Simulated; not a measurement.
Two G0W0 runs on Ga6As5P (zincblende [001] superlattice).

The cell holds 12 atoms: 6 Ga, 5 As and 1 P. Cell: a = 3.979 Å, b = 3.979 Å, c = 16.830 Å, α = 90.0°, β = 90.0°, γ = 90.0°. It derives from GaAs. Regions: GaAs, 10 atoms (5 Ga and 5 As); GaP, 2 atoms (1 Ga and 1 P). The structure's axis is c.

```xyz
12
Lattice="3.9793 0.0000 0.0000 0.0000 3.9793 0.0000 0.0000 0.0000 16.8298" Properties=species:S:1:pos:R:3 pbc="T T T"
Ga    0.0000    0.0000    0.6593
As    1.9896    0.0000    2.0782
Ga    1.9896    1.9896    3.4957
As    0.0000    1.9896    4.9157
Ga    0.0000    0.0000    6.3355
As    1.9896    0.0000    7.7554
Ga    1.9896    1.9896    9.1753
As    0.0000    1.9896   10.5952
Ga    0.0000    0.0000   12.0152
As    1.9896    0.0000   13.4326
Ga    1.9896    1.9896   14.8515
P     0.0000    1.9896   16.1703
```

The structure was relaxed with PBEsol. The runs that relaxed it are not among those shown.

The first (start PBEsol, 4×4×2 mesh, 1111 empty bands, screening to 150 eV, PAW set soft_1 files; 1 × NVIDIA H100 80GB HBM3 (shared by 6 runs) with 2 threads of AMD EPYC 7R13 (Zen 3), shared host) gave, on its mesh: starting gap 0.62 eV, G0W0 gap 1.40 eV, RPA ε∞ (mean) 36.26, 2.2 min.

The second changes empty bands from 1111 to 281 and screening cutoff (eV) from 150.0 to 60. What does it give?

It gave: starting gap 0.62 eV, G0W0 gap 1.50 eV, RPA ε∞ (mean) 36.16, 19 s. The G0W0 gap moves by +0.10 eV, +0.00 eV from the start and +0.10 eV from the correction. Σc changes by +0.40 eV at the valence top and +0.50 eV at the conduction bottom, and Σx − Vxc between them by +0.00 eV.

Limits: not at the basis limit; mesh may overstate the screening; no spin-orbit coupling; coarse k mesh.

[Paths, hosts, dates, memory and timing lines, banners, echoed tables and standing remarks are left out of the program output.]

[Logs are printed without paths, hosts, clocks, repeated set-up lines and the standing remarks that a program may print on its own settings, such as how far it seeks lower states.]

[Runs of the session that timed out or met a known fault of the program may be left out.]

[Cells called generated may have been cut or substituted from an entry of the Crystallography Open Database or the Materials Project.]

[Hosts, paths, dates, database ids (printed as entryN), source tags and the programs' standing remarks are cut or masked in the printed files.]
